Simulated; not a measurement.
# K on Fe(110): change of the work function

How does one ordered layer of K (longbridge site) change the work function of Fe(110), and what dipole does each adsorbate carry?

Main program and level: unnamed code; plane-wave DFT, PBE, built-in PAW, in the first sound run; inputs show where later runs differ.

## (1) Starting point

The cell holds 4 atoms: 4 Fe. Its edges and angles: a = 2.485 Å, b = 2.485 Å, c = 24.088 Å, α = 90.0°, β = 90.0°, γ = 70.5°. Vacuum lies along c.

## (2) The clean slab

The bare slab comes first, as the zero from which every change is counted. The two lowest layers are held at bulk places and the upper ones relax. The dipole correction removes the false field that a one-sided slab makes across the periodic vacuum, so each face gets a flat vacuum level of its own.

File input.yaml:

```yaml
crystal:
  lattice:
    - [2.029396462, -1.435, 0.0]
    - [2.029396462, 1.435, 0.0]
    - [0.0, 0.0, 24.088189386]
  atoms:
    - { symbol: Fe, position: [0.0, 0.0, 0.3736270857], spin: 2.5 }
    - { symbol: Fe, position: [0.5, 0.5, 0.4578756952], spin: 2.5 }
    - { symbol: Fe, position: [0.0, 0.0, 0.5421243048], spin: 2.5 }
    - { symbol: Fe, position: [0.5, 0.5, 0.6263729143], spin: 2.5 }
magnetization:
  spin_polarized: true
kpoints:
  mp_grid: { grid: [13, 13, 1] }
hamiltonian:
  xc: pbe
scf:
  occupations: { method: fermi_dirac, width: 0.1 }
  convergence: { dr2_threshold: 1.0e-08 }
efield:
  axis: 3
  dipole_correction: true
  ramp_position: 0.97
  ramp_width: 0.06
relax:
  f_tol: 0.02
  max_steps: 60
  constraints: [{ sites: [0, 1] }]
output:
  write_potential: true
  write_density: true
  volumetric_format: npy
```

Run with:

```sh
$ dft run input.yaml --threads 4 --pin off --max-ram 12288MiB --backend cpu --events-out ev --progress --plain --runs-dir out
```

Numbers of over 12 decimals in the logs are rounded to 6 here.

The program printed:

```text
Engine: dft, aarch64-unknown-linux-gnu
Pseudopotentials: kind: paw
Pseudopotential: Fe, paw, valence charge 16, recommended cutoff 420 eV (normal), Fe.paw
Functional definition: PBE
  parameter kappa = 0.804
  parameter beta = 0.066725
  exchange = pbe_x(kappa = kappa, mu = beta*pi^2/3)
  correlation = pbe_c(beta = beta)
Crystal: 4 atoms, lattice volume = 140.298 Å³
Basis set: ecut = 420 eV, 2715 PW (Γ), exchange–correlation on 36×36×324 points (8 copies of the dense FFT grid, shifted against one another)
Bands: 45, of which v1, the nominal top of the filled ones, is band 32 counted from 1 (31 counted from 0)
Symmetry: 4 space group operations
k-points: 49 of 169
Non-local potential: Fe, projectors of the file, l = 0: 3, l = 1: 2, l = 2: 3, l = 3: 1
PAW form: soft (Blöchl's): semilocal exchange-correlation on the pseudo side does not see the compensation charge
PAW one-centre angular grid: Fe, 590 points (default); XC on 64 Gauss nodes
Initial density: superposition of atomic densities (neutral atoms: chi_scale 0, normalization atom)
Starting moments: Σ|m| = 10 μB on 4 of 4 sites
Initial wavefunctions: pseudopotential atomic-orbital guess
Functional: x = pbe(κ = 0.804, μ = 0.219515), c = pbe(β = 0.066725)
SCF iter   1: F=—  HF=-17919.410135 eV  |F-HF|=—  |Δ(HF+E_count)|=         —  Δρ=4.19e-2 (↑1.53e-2 ↓4.19e-2)  dr2=8.41e0  dr2_m=4.93e-1  M=9.697 μB ∫|m|=9.801 μB  β_m=1.00  ethr=3.10e-3  p=0.000 e·Å  D=4.69e-13 V/Å  ΔV_dip=-0.00 eV  dr2_dipole=1.79e-11  V_vac-E_F(+/−)=7.54/7.54 eV  ⟨swp⟩=11.3  Hψ=23420  notcnv=0  defer=47
Mixer restart at iter 1: flushing history
efield: sawtooth ramp at fractional position 0.9700 (set: `efield.ramp_position`, or a place that a band, a saddle search or an elastic batch's reference lends), width 0.0600; the density the first Hamiltonian is built on has a dipole p = 0.000 e·Å; the dipole correction subtracts the counter field D = 4.69e-13 V/Å, which shifts the + side's vacuum level by -0.00 eV against the − side's; the planar-averaged density in the ramp window peaks in size at 7.9e-6 e/Å³
preconditioner: auto → LDOS  [metal: Δε(μ)=0.004 eV  Ē_g=6.680 eV  σ=0.100 eV  W_gap=0.01  n_scr=18 (ndim 8)  ℏωp=17.7 eV  f_vac=0.593  D(μ)=5.34/eV (n_scr^D=20)]
spin=Collinear: LDOS preconditioning applied to the charge; magnetization (m = ρ↑ − ρ↓) channel mixes plain (no charge-response kernel on spin).
SCF iter   2: F=—  HF=-17918.191032 eV  |F-HF|=—  |Δ(HF+E_count)|=    1.22e0  Δρ=1.23e-2 (↑1.23e-2 ↓9.12e-3)  dr2=9.47e-1  dr2_m=7.67e-2  M=9.717 μB ∫|m|=10.020 μB  β_m=0.34  ethr=3.10e-3  p=-0.000 e·Å  D=-7.11e-6 V/Å  ΔV_dip=0.00 eV  dr2_dipole=1.46e-5  V_vac-E_F(+/−)=6.44/6.44 eV  ⟨swp⟩=2.8  Hψ=8308  notcnv=0  defer=172
density mixer auto → msr1: a metal under ldos (density of states about μ 2.95 of a free-electron gas's, 18 screened modes)
SCF iter   3: F=—  HF=-17919.178567 eV  |F-HF|=—  |Δ(HF+E_count)|=   9.88e-1  Δρ=5.93e-3 (↑5.93e-3 ↓4.21e-3)  dr2=1.35e-1  dr2_m=1.61e-2  M=9.689 μB ∫|m|=10.055 μB  β_m=0.46  ethr=1.48e-3  p=-0.000 e·Å  D=-6.93e-5 V/Å  ΔV_dip=0.00 eV  dr2_dipole=2.73e-9  V_vac-E_F(+/−)=5.76/5.76 eV  ⟨swp⟩=2.9  Hψ=7252  notcnv=0  defer=173
SCF iter   4: F=—  HF=-17919.984858 eV  |F-HF|=—  |Δ(HF+E_count)|=         —  Δρ=1.00e-2 (↑1.00e-2 ↓5.98e-3)  dr2=3.30e-2  dr2_m=7.83e-2  M=10.043 μB ∫|m|=10.448 μB  β_m=0.46  ethr=2.11e-4  p=-0.000 e·Å  D=-5.53e-5 V/Å  ΔV_dip=0.00 eV  dr2_dipole=5.88e-7  V_vac-E_F(+/−)=5.13/5.13 eV  ⟨swp⟩=3.4  Hψ=9003  notcnv=0  defer=186
SCF iter   5: F=—  HF=-17920.154039 eV  |F-HF|=—  |Δ(HF+E_count)|=   1.69e-1  Δρ=5.16e-3 (↑5.16e-3 ↓3.63e-3)  dr2=8.81e-3  dr2_m=2.32e-2  M=10.069 μB ∫|m|=10.485 μB  β_m=0.73  ethr=5.16e-5  p=-0.000 e·Å  D=-4.52e-5 V/Å  ΔV_dip=0.00 eV  dr2_dipole=4.17e-6  V_vac-E_F(+/−)=4.90/4.90 eV  ⟨swp⟩=2.8  Hψ=9301  notcnv=0  defer=199
SCF iter   6: F=—  HF=-17920.183683 eV  |F-HF|=—  |Δ(HF+E_count)|=   2.96e-2  Δρ=2.28e-3 (↑2.28e-3 ↓8.06e-4)  dr2=8.68e-3  dr2_m=2.49e-3  M=10.156 μB ∫|m|=10.572 μB  β_m=0.72  ethr=1.38e-5  p=0.000 e·Å  D=2.36e-5 V/Å  ΔV_dip=-0.00 eV  dr2_dipole=2.35e-6  V_vac-E_F(+/−)=4.78/4.78 eV  ⟨swp⟩=3.1  Hψ=9570  notcnv=0  defer=198
SCF iter   7: F=—  HF=-17920.180853 eV  |F-HF|=—  |Δ(HF+E_count)|=   2.83e-3  Δρ=1.08e-3 (↑1.08e-3 ↓4.68e-4)  dr2=2.31e-3  dr2_m=1.81e-4  M=10.135 μB ∫|m|=10.556 μB  β_m=0.65  ethr=1.36e-5  p=-0.000 e·Å  D=-1.18e-5 V/Å  ΔV_dip=0.00 eV  dr2_dipole=7.23e-7  V_vac-E_F(+/−)=4.74/4.74 eV  ⟨swp⟩=2.2  Hψ=7599  notcnv=0  defer=196
SCF iter   8: F=—  HF=-17920.181798 eV  |F-HF|=—  |Δ(HF+E_count)|=   9.45e-4  Δρ=3.62e-4 (↑3.62e-4 ↓1.72e-4)  dr2=2.34e-4  dr2_m=3.39e-5  M=10.142 μB ∫|m|=10.563 μB  β_m=0.81  ethr=3.61e-6  p=-0.000 e·Å  D=-2.30e-6 V/Å  ΔV_dip=0.00 eV  dr2_dipole=1.31e-10  V_vac-E_F(+/−)=4.74/4.74 eV  ⟨swp⟩=2.1  Hψ=6302  notcnv=0  defer=193
SCF iter   9: F=—  HF=-17920.182119 eV  |F-HF|=—  |Δ(HF+E_count)|=   3.21e-4  Δρ=1.30e-4 (↑1.30e-4 ↓9.37e-5)  dr2=4.87e-5  dr2_m=4.79e-6  M=10.146 μB ∫|m|=10.566 μB  β_m=0.91  ethr=3.65e-7  p=-0.000 e·Å  D=-8.79e-6 V/Å  ΔV_dip=0.00 eV  dr2_dipole=3.30e-7  V_vac-E_F(+/−)=4.74/4.74 eV  ⟨swp⟩=3.3  Hψ=9174  notcnv=0  defer=193
SCF iter  10: F=—  HF=-17920.182137 eV  |F-HF|=—  |Δ(HF+E_count)|=   1.82e-5  Δρ=9.63e-5 (↑9.63e-5 ↓4.02e-5)  dr2=1.67e-5  dr2_m=3.98e-6  M=10.149 μB ∫|m|=10.568 μB  β_m=0.81  ethr=7.60e-8  p=0.000 e·Å  D=1.25e-5 V/Å  ΔV_dip=-0.00 eV  dr2_dipole=7.90e-7  V_vac-E_F(+/−)=4.75/4.75 eV  ⟨swp⟩=2.3  Hψ=7416  notcnv=0  defer=193
SCF iter  11: F=—  HF=-17920.182134 eV  |F-HF|=—  |Δ(HF+E_count)|=   3.41e-6  Δρ=3.77e-5 (↑3.77e-5 ↓2.20e-5)  dr2=3.74e-6  dr2_m=1.73e-7  M=10.149 μB ∫|m|=10.568 μB  β_m=0.68  ethr=2.60e-8  p=-0.000 e·Å  D=-9.70e-6 V/Å  ΔV_dip=0.00 eV  dr2_dipole=1.57e-7  V_vac-E_F(+/−)=4.75/4.75 eV  ⟨swp⟩=2.6  Hψ=7431  notcnv=0  defer=193
SCF iter  12: F=—  HF=-17920.182133 eV  |F-HF|=—  |Δ(HF+E_count)|=   8.14e-7  Δρ=1.17e-5 (↑1.17e-5 ↓6.79e-6)  dr2=4.84e-7  dr2_m=2.34e-8  M=10.149 μB ∫|m|=10.569 μB  β_m=0.61  ethr=5.84e-9  p=0.000 e·Å  D=2.39e-6 V/Å  ΔV_dip=-0.00 eV  dr2_dipole=4.18e-9  V_vac-E_F(+/−)=4.75/4.75 eV  ⟨swp⟩=2.3  Hψ=6613  notcnv=0  defer=193
SCF iter  13: F=—  HF=-17920.182133 eV  |F-HF|=—  |Δ(HF+E_count)|=   2.36e-8  Δρ=5.36e-6 (↑5.36e-6 ↓2.42e-6)  dr2=1.04e-7  dr2_m=9.49e-9  M=10.149 μB ∫|m|=10.569 μB  β_m=0.63  ethr=7.56e-10  p=-0.000 e·Å  D=-7.16e-7 V/Å  ΔV_dip=0.00 eV  dr2_dipole=9.85e-9  V_vac-E_F(+/−)=4.75/4.75 eV  ⟨swp⟩=3.0  Hψ=8157  notcnv=0  defer=193
[...]
SCF iter   3: F=—  HF=-17920.191302 eV  |F-HF|=—  |Δ(HF+E_count)|=   4.81e-4  Δρ=9.40e-4 (↑9.40e-4 ↓3.75e-4)  dr2=2.74e-3  dr2_m=4.47e-4  M=10.032 μB ∫|m|=10.439 μB  β_m=0.60  ethr=1.72e-5  p=0.002 e·Å  D=2.28e-3 V/Å  ΔV_dip=-0.05 eV  dr2_dipole=8.22e-4  V_vac-E_F(+/−)=4.69/4.74 eV  ⟨swp⟩=2.0  Hψ=5099  notcnv=0  defer=205
SCF iter   4: F=—  HF=-17920.192030 eV  |F-HF|=—  |Δ(HF+E_count)|=   7.27e-4  Δρ=5.95e-4 (↑5.95e-4 ↓3.54e-4)  dr2=1.53e-3  dr2_m=2.06e-4  M=10.027 μB ∫|m|=10.433 μB  β_m=0.52  ethr=4.27e-6  p=0.002 e·Å  D=2.08e-3 V/Å  ΔV_dip=-0.05 eV  dr2_dipole=5.65e-4  V_vac-E_F(+/−)=4.70/4.75 eV  ⟨swp⟩=2.0  Hψ=6201  notcnv=0  defer=203
SCF iter   5: F=—  HF=-17920.191922 eV  |F-HF|=—  |Δ(HF+E_count)|=   1.08e-4  Δρ=1.92e-4 (↑1.18e-4 ↓1.92e-4)  dr2=3.50e-4  dr2_m=2.37e-5  M=10.026 μB ∫|m|=10.431 μB  β_m=0.61  ethr=2.39e-6  p=0.001 e·Å  D=1.65e-3 V/Å  ΔV_dip=-0.04 eV  dr2_dipole=1.57e-4  V_vac-E_F(+/−)=4.71/4.75 eV  ⟨swp⟩=2.2  Hψ=5799  notcnv=0  defer=203
SCF iter   6: F=—  HF=-17920.191924 eV  |F-HF|=—  |Δ(HF+E_count)|=   1.98e-6  Δρ=1.37e-4 (↑1.37e-4 ↓7.50e-5)  dr2=7.44e-5  dr2_m=7.70e-6  M=10.027 μB ∫|m|=10.432 μB  β_m=0.58  ethr=5.47e-7  p=0.001 e·Å  D=1.36e-3 V/Å  ΔV_dip=-0.03 eV  dr2_dipole=2.63e-5  V_vac-E_F(+/−)=4.72/4.75 eV  ⟨swp⟩=1.7  Hψ=5233  notcnv=0  defer=203
SCF iter   7: F=—  HF=-17920.191917 eV  |F-HF|=—  |Δ(HF+E_count)|=   7.11e-6  Δρ=4.20e-5 (↑4.20e-5 ↓2.06e-5)  dr2=2.69e-6  dr2_m=7.91e-7  M=10.026 μB ∫|m|=10.431 μB  β_m=0.53  ethr=1.16e-7  p=0.001 e·Å  D=1.08e-3 V/Å  ΔV_dip=-0.03 eV  dr2_dipole=9.98e-8  V_vac-E_F(+/−)=4.72/4.75 eV  ⟨swp⟩=2.0  Hψ=5868  notcnv=0  defer=203
SCF iter   8: F=—  HF=-17920.191916 eV  |F-HF|=—  |Δ(HF+E_count)|=   1.46e-7  Δρ=1.66e-5 (↑1.66e-5 ↓1.09e-5)  dr2=6.42e-7  dr2_m=1.56e-7  M=10.026 μB ∫|m|=10.431 μB  β_m=0.55  ethr=4.21e-9  p=0.001 e·Å  D=9.89e-4 V/Å  ΔV_dip=-0.02 eV  dr2_dipole=1.84e-7  V_vac-E_F(+/−)=4.73/4.75 eV  ⟨swp⟩=3.2  Hψ=8208  notcnv=0  defer=203
SCF iter   9: F=—  HF=-17920.191917 eV  |F-HF|=—  |Δ(HF+E_count)|=   3.21e-7  Δρ=7.19e-6 (↑7.05e-6 ↓7.19e-6)  dr2=8.39e-7  dr2_m=4.36e-8  M=10.026 μB ∫|m|=10.431 μB  β_m=0.53  ethr=1.00e-9  p=0.001 e·Å  D=9.46e-4 V/Å  ΔV_dip=-0.02 eV  dr2_dipole=4.39e-7  V_vac-E_F(+/−)=4.73/4.75 eV  ⟨swp⟩=2.1  Hψ=6377  notcnv=0  defer=203
SCF iter  10: F=—  HF=-17920.191917 eV  |F-HF|=—  |Δ(HF+E_count)|=   1.62e-8  Δρ=4.22e-6 (↑4.22e-6 ↓2.15e-6)  dr2=3.29e-8  dr2_m=1.02e-8  M=10.026 μB ∫|m|=10.431 μB  β_m=0.51  ethr=1.00e-9  p=0.001 e·Å  D=8.73e-4 V/Å  ΔV_dip=-0.02 eV  dr2_dipole=3.26e-9  V_vac-E_F(+/−)=4.73/4.75 eV  ⟨swp⟩=1.9  Hψ=5345  notcnv=0  defer=203
SCF iter  11: F=—  HF=-17920.191917 eV  |F-HF|=—  |Δ(HF+E_count)|=   2.14e-8  Δρ=1.89e-6 (↑1.89e-6 ↓1.01e-6)  dr2=8.96e-9  dr2_m=1.06e-9  M=10.026 μB ∫|m|=10.431 μB  β_m=0.55  ethr=5.14e-11  p=0.001 e·Å  D=8.66e-4 V/Å  ΔV_dip=-0.02 eV  dr2_dipole=1.32e-10  V_vac-E_F(+/−)=4.73/4.75 eV  ⟨swp⟩=2.4  Hψ=6978  notcnv=0  defer=203
SCF iter  12: F=—  HF=-17920.191917 eV  |F-HF|=—  |Δ(HF+E_count)|=   9.64e-9  Δρ=8.64e-7 (↑5.55e-7 ↓8.64e-7)  dr2=1.36e-8  dr2_m=3.66e-10  M=10.026 μB ∫|m|=10.431 μB  β_m=0.50  ethr=1.40e-11  p=0.001 e·Å  D=8.60e-4 V/Å  ΔV_dip=-0.02 eV  dr2_dipole=2.09e-9  V_vac-E_F(+/−)=4.73/4.75 eV  ⟨swp⟩=2.3  Hψ=6674  notcnv=0  defer=203
SCF iter  13: F=-17920.191917 eV  HF=-17920.191917 eV  |F-HF|=2.66e-10  |Δ(HF+E_count)|=   1.55e-9  Δρ=4.03e-7 (↑2.82e-7 ↓4.03e-7)  dr2=1.88e-9  dr2_m=1.43e-11  M=10.026 μB ∫|m|=10.431 μB  ethr=1.40e-11  p=0.001 e·Å  D=8.61e-4 V/Å  ΔV_dip=-0.02 eV  dr2_dipole=3.40e-10  V_vac-E_F(+/−)=4.73/4.75 eV  ⟨swp⟩=7.3  Hψ=24176  notcnv=0
SCF 3 converged in 13 iterations: F = -17920.191917 eV  dr2 = 1.88e-9
relax step   3: F+E_penalty+E_count = -17920.19191681 eV  Δ(F+E_penalty+E_count) = -3.108e-3 eV  max|allowed force component| = 6.433e-3 eV/Å  Δτ_max = 0.0483 Å  (13 SCF iters, accepted)
NSCF: frozen V_eff on 49 k-points
the band table was solved once a step of the walk had ended and its energy, with any forces and stress, was formed, with the checks that follow a solve (25260 applications of the Hamiltonian). They found nothing against the state; the energy, forces and stress were not computed again (output.eigenvalues in the input reference)
solved again in the potential of the output density, not every published eigenvalue holds within its bar: in spin ↑, 24 eigenvalues moved, the lowest at band 43; the one that moved furthest (k=0, band 43), published at 8.310 eV, moved by -0.0035 eV, against a bar of 0.0032 eV; in spin ↓, 8 eigenvalues moved, the lowest at band 43; the one that moved furthest (k=0, band 43), published at 8.386 eV, moved by -0.0034 eV, [...]
WARN: The output density's exchange-correlation potential varies sharply where the density is thin. Do not read a vacuum level from v_tot or v_xc, or from such a field of the output density. On a cell that repeats whose density bears no net charge and no dipole along the vacuum's axis use v_es (v_loc + v_h of the components); under efield.dipole_correction with no amplitude use v_es + v_field, which holds any externa [...]
SCF converged after 13 iterations
Magnetization: 10.0258 μB (37.0129 up, 26.9871 down)
Absolute magnetization: 10.4312 μB (∫|ρ↑−ρ↓|, with the PAW one-centre terms)
Spin contamination: 0.1821 ħ² per cell (⟨S²⟩ above its minimum at these occupations)
Per-site moments (μB) at R_I (Å): [(2.656263, 1.025266), (2.397117, 1.017347), (2.356009, 1.004322), (2.609383, 1.004322)]
Free energy (F): -17920.191917 eV
Harris-Foulkes:  -17920.191917 eV  (|F-HF|=2.66e-10)
Internal energy: -17920.034691 eV  (E = F + TS)
E sigma→0 (E₀):  -17920.113304 eV
Entropy (-TS):   -0.157226 eV (-39.307 meV/atom)
Fermi energy:    2.942565 eV
Dipole field:    D = 0.000891 V/Å  (p = 0.000690 e·Å, saw-weighted, corrected)
Work function:   Φ+ = 4.7283 eV   Φ− = 4.7497 eV
Levels:          The Fermi level and band energies are counted from a zero that moves with the ramp; work functions are not
--- Per-component energies (eV) ---
  E_band       = -1837.014340
  E_kinetic    = 1395.230891
  E_local      = -124892.722855  (includes V_loc(G=0)·N_el)
  E_nonlocal   = 884.100557
  E_hartree    = 61291.650403
  E_xc         = -466.871251
  E_vxc        = -600.802693  (∫ρ·V_xc dr)
  E_paw        = -5471.653992  (= ΣΔE_a)
  E_vpaw       = -1206.124682  (= ΣTr[D̂ρ^β])
  E_aug_tail   = 0.003193  (compensation charges beyond the density's cutoff)
  E_efield     = 0.000000  (sawtooth field / dipole correction)
  E_vefield    = 0.001563  (∫n·V_field dr)
  E_ewald      = 49340.228364
  E_smearing   = -0.157226  (= −TS)
  E_closure    = -0.000000  (closes the sum)
  Σ components = -17920.191917   (vs F -17920.191917, Δ=0.00e0)
--- Forces (eV/Å), atoms counted from 1 ---
  atom   1  Fe     0.00000000     0.00000000     0.28828867
  atom   2  Fe     0.00000000     0.00000000    -0.28574593
  atom   3  Fe     0.00000000     0.00000000    -0.00643282
  atom   4  Fe     0.00000000     0.00000000     0.00387522
  max |Σ_I F_I| component: 1.49e-5 eV/Å
--- Band table (eV; the first three rows and the last of 98) ---
  k-point 0 ↑: bands = [... 28 lower, 1.3424, 1.6099, 1.7209, 1.7499, 1.7612, 1.7872, 1.7959, 1.8799, ... 9 higher]
  k-point 1 ↑: bands = [... 28 lower, 1.4070, 1.4596, 1.5882, 1.6545, 1.7538, 1.7627, 1.8002, 1.8653, ... 9 higher]
  k-point 2 ↑: bands = [... 28 lower, 1.1763, 1.3151, 1.5541, 1.5662, 1.7406, 1.7634, 1.7988, 1.8398, ... 9 higher]
  k-point 48 ↓: bands = [... 28 lower, 4.2650, 4.3730, 4.4758, 5.0084, 5.0848, 5.2405, 5.3605, 5.4232, ... 9 higher]
--- Relaxed structure (3 steps of the walk, 3 accepted, 0 SCFs on fresh bases) ---
  F+E_penalty+E_count = -17920.19191681 eV   max|allowed force component| = 6.433e-3 eV/Å
  atoms:
    - { symbol: Fe, position: [0.0, 0.0, 0.373627] }
    - { symbol: Fe, position: [0.5, 0.5, 0.457876] }
    - { symbol: Fe, position: [0.0, 0.0, 0.541146] }
    - { symbol: Fe, position: [0.5, 0.5, 0.622800] }
```

It took 67 s on 4 threads of Arm Neoverse V2, shared host; peak memory 0.84 GiB.

Step by step:

| step | energy less that of the first step (eV) | largest force component (eV/Å) |
| --- | --- | --- |
| 1 | 0.0000 | 0.2690 |
| 2 | -0.0067 | 0.1550 |
| 3 | -0.0098 | 0.0064 |

Forces are held to the 4 operations that the run works with; a distortion that breaks them can't arise in this run.

The atoms that moved most (Å):

| atom | dx | dy | dz | length |
| --- | --- | --- | --- | --- |
| Fe4 | 0.000 | 0.000 | -0.086 | 0.086 |
| Fe3 | 0.000 | 0.000 | -0.024 | 0.024 |

Final coordinates:

```cif
data_structure
_symmetry_space_group_name_H-M 'P 1'
_symmetry_Int_Tables_number 1
_cell_length_a 2.4855
_cell_length_b 2.4855
_cell_length_c 24.0882
_cell_angle_alpha 90.000
_cell_angle_beta 90.000
_cell_angle_gamma 70.529
_cell_volume 140.30
loop_
_atom_site_label
_atom_site_type_symbol
_atom_site_fract_x
_atom_site_fract_y
_atom_site_fract_z
_atom_site_occupancy
Fe1 Fe 0.00000 0.00000 0.37363 1
Fe2 Fe 0.50000 0.50000 0.45788 1
Fe3 Fe 0.00000 0.00000 0.54115 1
Fe4 Fe 0.50000 0.50000 0.62280 1
```

Numbers from this step:

```
energy at zero smearing        : -17920.1133 eV
total moment                   : 10.03 μB
site moments                   : 2.656, 2.397, 2.356, 2.609 μB
work function, upper face      : 4.728 eV
work function, lower face      : 4.750 eV
dipole along the normal        : 6.90e-4 e·Å
step between the vacuum levels : -0.02144 eV
```

Running mean over 2.029 Å of the planar mean; the ramp of the sawtooth is left out. Electron's electrostatic potential energy less the Fermi level against z:

z (Å), electron's electrostatic potential energy less the Fermi level (eV) and a bar from the least value:
```
      3.0        4.7 ##############################
      3.5        4.7 ##############################
      4.0        4.7 ##############################
      4.5        4.7 ##############################
      5.0        4.7 ##############################
      5.5        4.7 ##############################
      6.0        4.7 ##############################
      6.5        4.5 #############################
      7.0        3.9 ############################
      7.5        1.7 ########################
      8.0       -3.2 ##############
      8.5       -7.8 #####
      9.0       -9.4 #
      9.5       -9.5 #
     10.0       -9.5 #
     10.5       -9.5 #
     11.0       -9.5 #
     11.5       -9.6 #
     12.0       -9.7 #
     12.5       -9.6 #
     13.0       -9.6 #
     13.5       -9.9 #
     14.0      -10.1 
     14.5       -9.9 
     15.0       -9.5 #
     15.5       -7.8 #####
     16.0       -3.2 ##############
     16.5        1.7 ########################
     17.0        3.9 ############################
     17.5        4.5 #############################
     18.0        4.7 ##############################
     18.5        4.7 ##############################
     19.0        4.7 ##############################
     19.5        4.7 ##############################
     20.0        4.7 ##############################
     20.5        4.7 ##############################
     21.0        4.7 ##############################
```

Site moment by atom:

```
atom  site moment (μB)
 Fe1              2.66
 Fe2              2.40
 Fe3              2.36
 Fe4              2.61
```

The relaxation took 3 steps and lowered the energy by 0.0098 eV; the largest force on the free atoms ends at 0.0064 eV/Å.

The work function of the upper face is 4.73 eV.

(Continued in part 2 of 4.)

[Logs are printed without paths, hosts, clocks, repeated set-up lines and the standing remarks that a program may print on its own settings, such as how far it seeks lower states.]

[Hosts, paths, dates, database ids (printed as entryN), source tags and the programs' standing remarks are cut or masked in the printed files.]

[Maps of the electrostatic potential energy from the program leave out the sawtooth potential of an applied field or a dipole correction, so their vacuum need not be flat; planar profiles and work functions include it.]
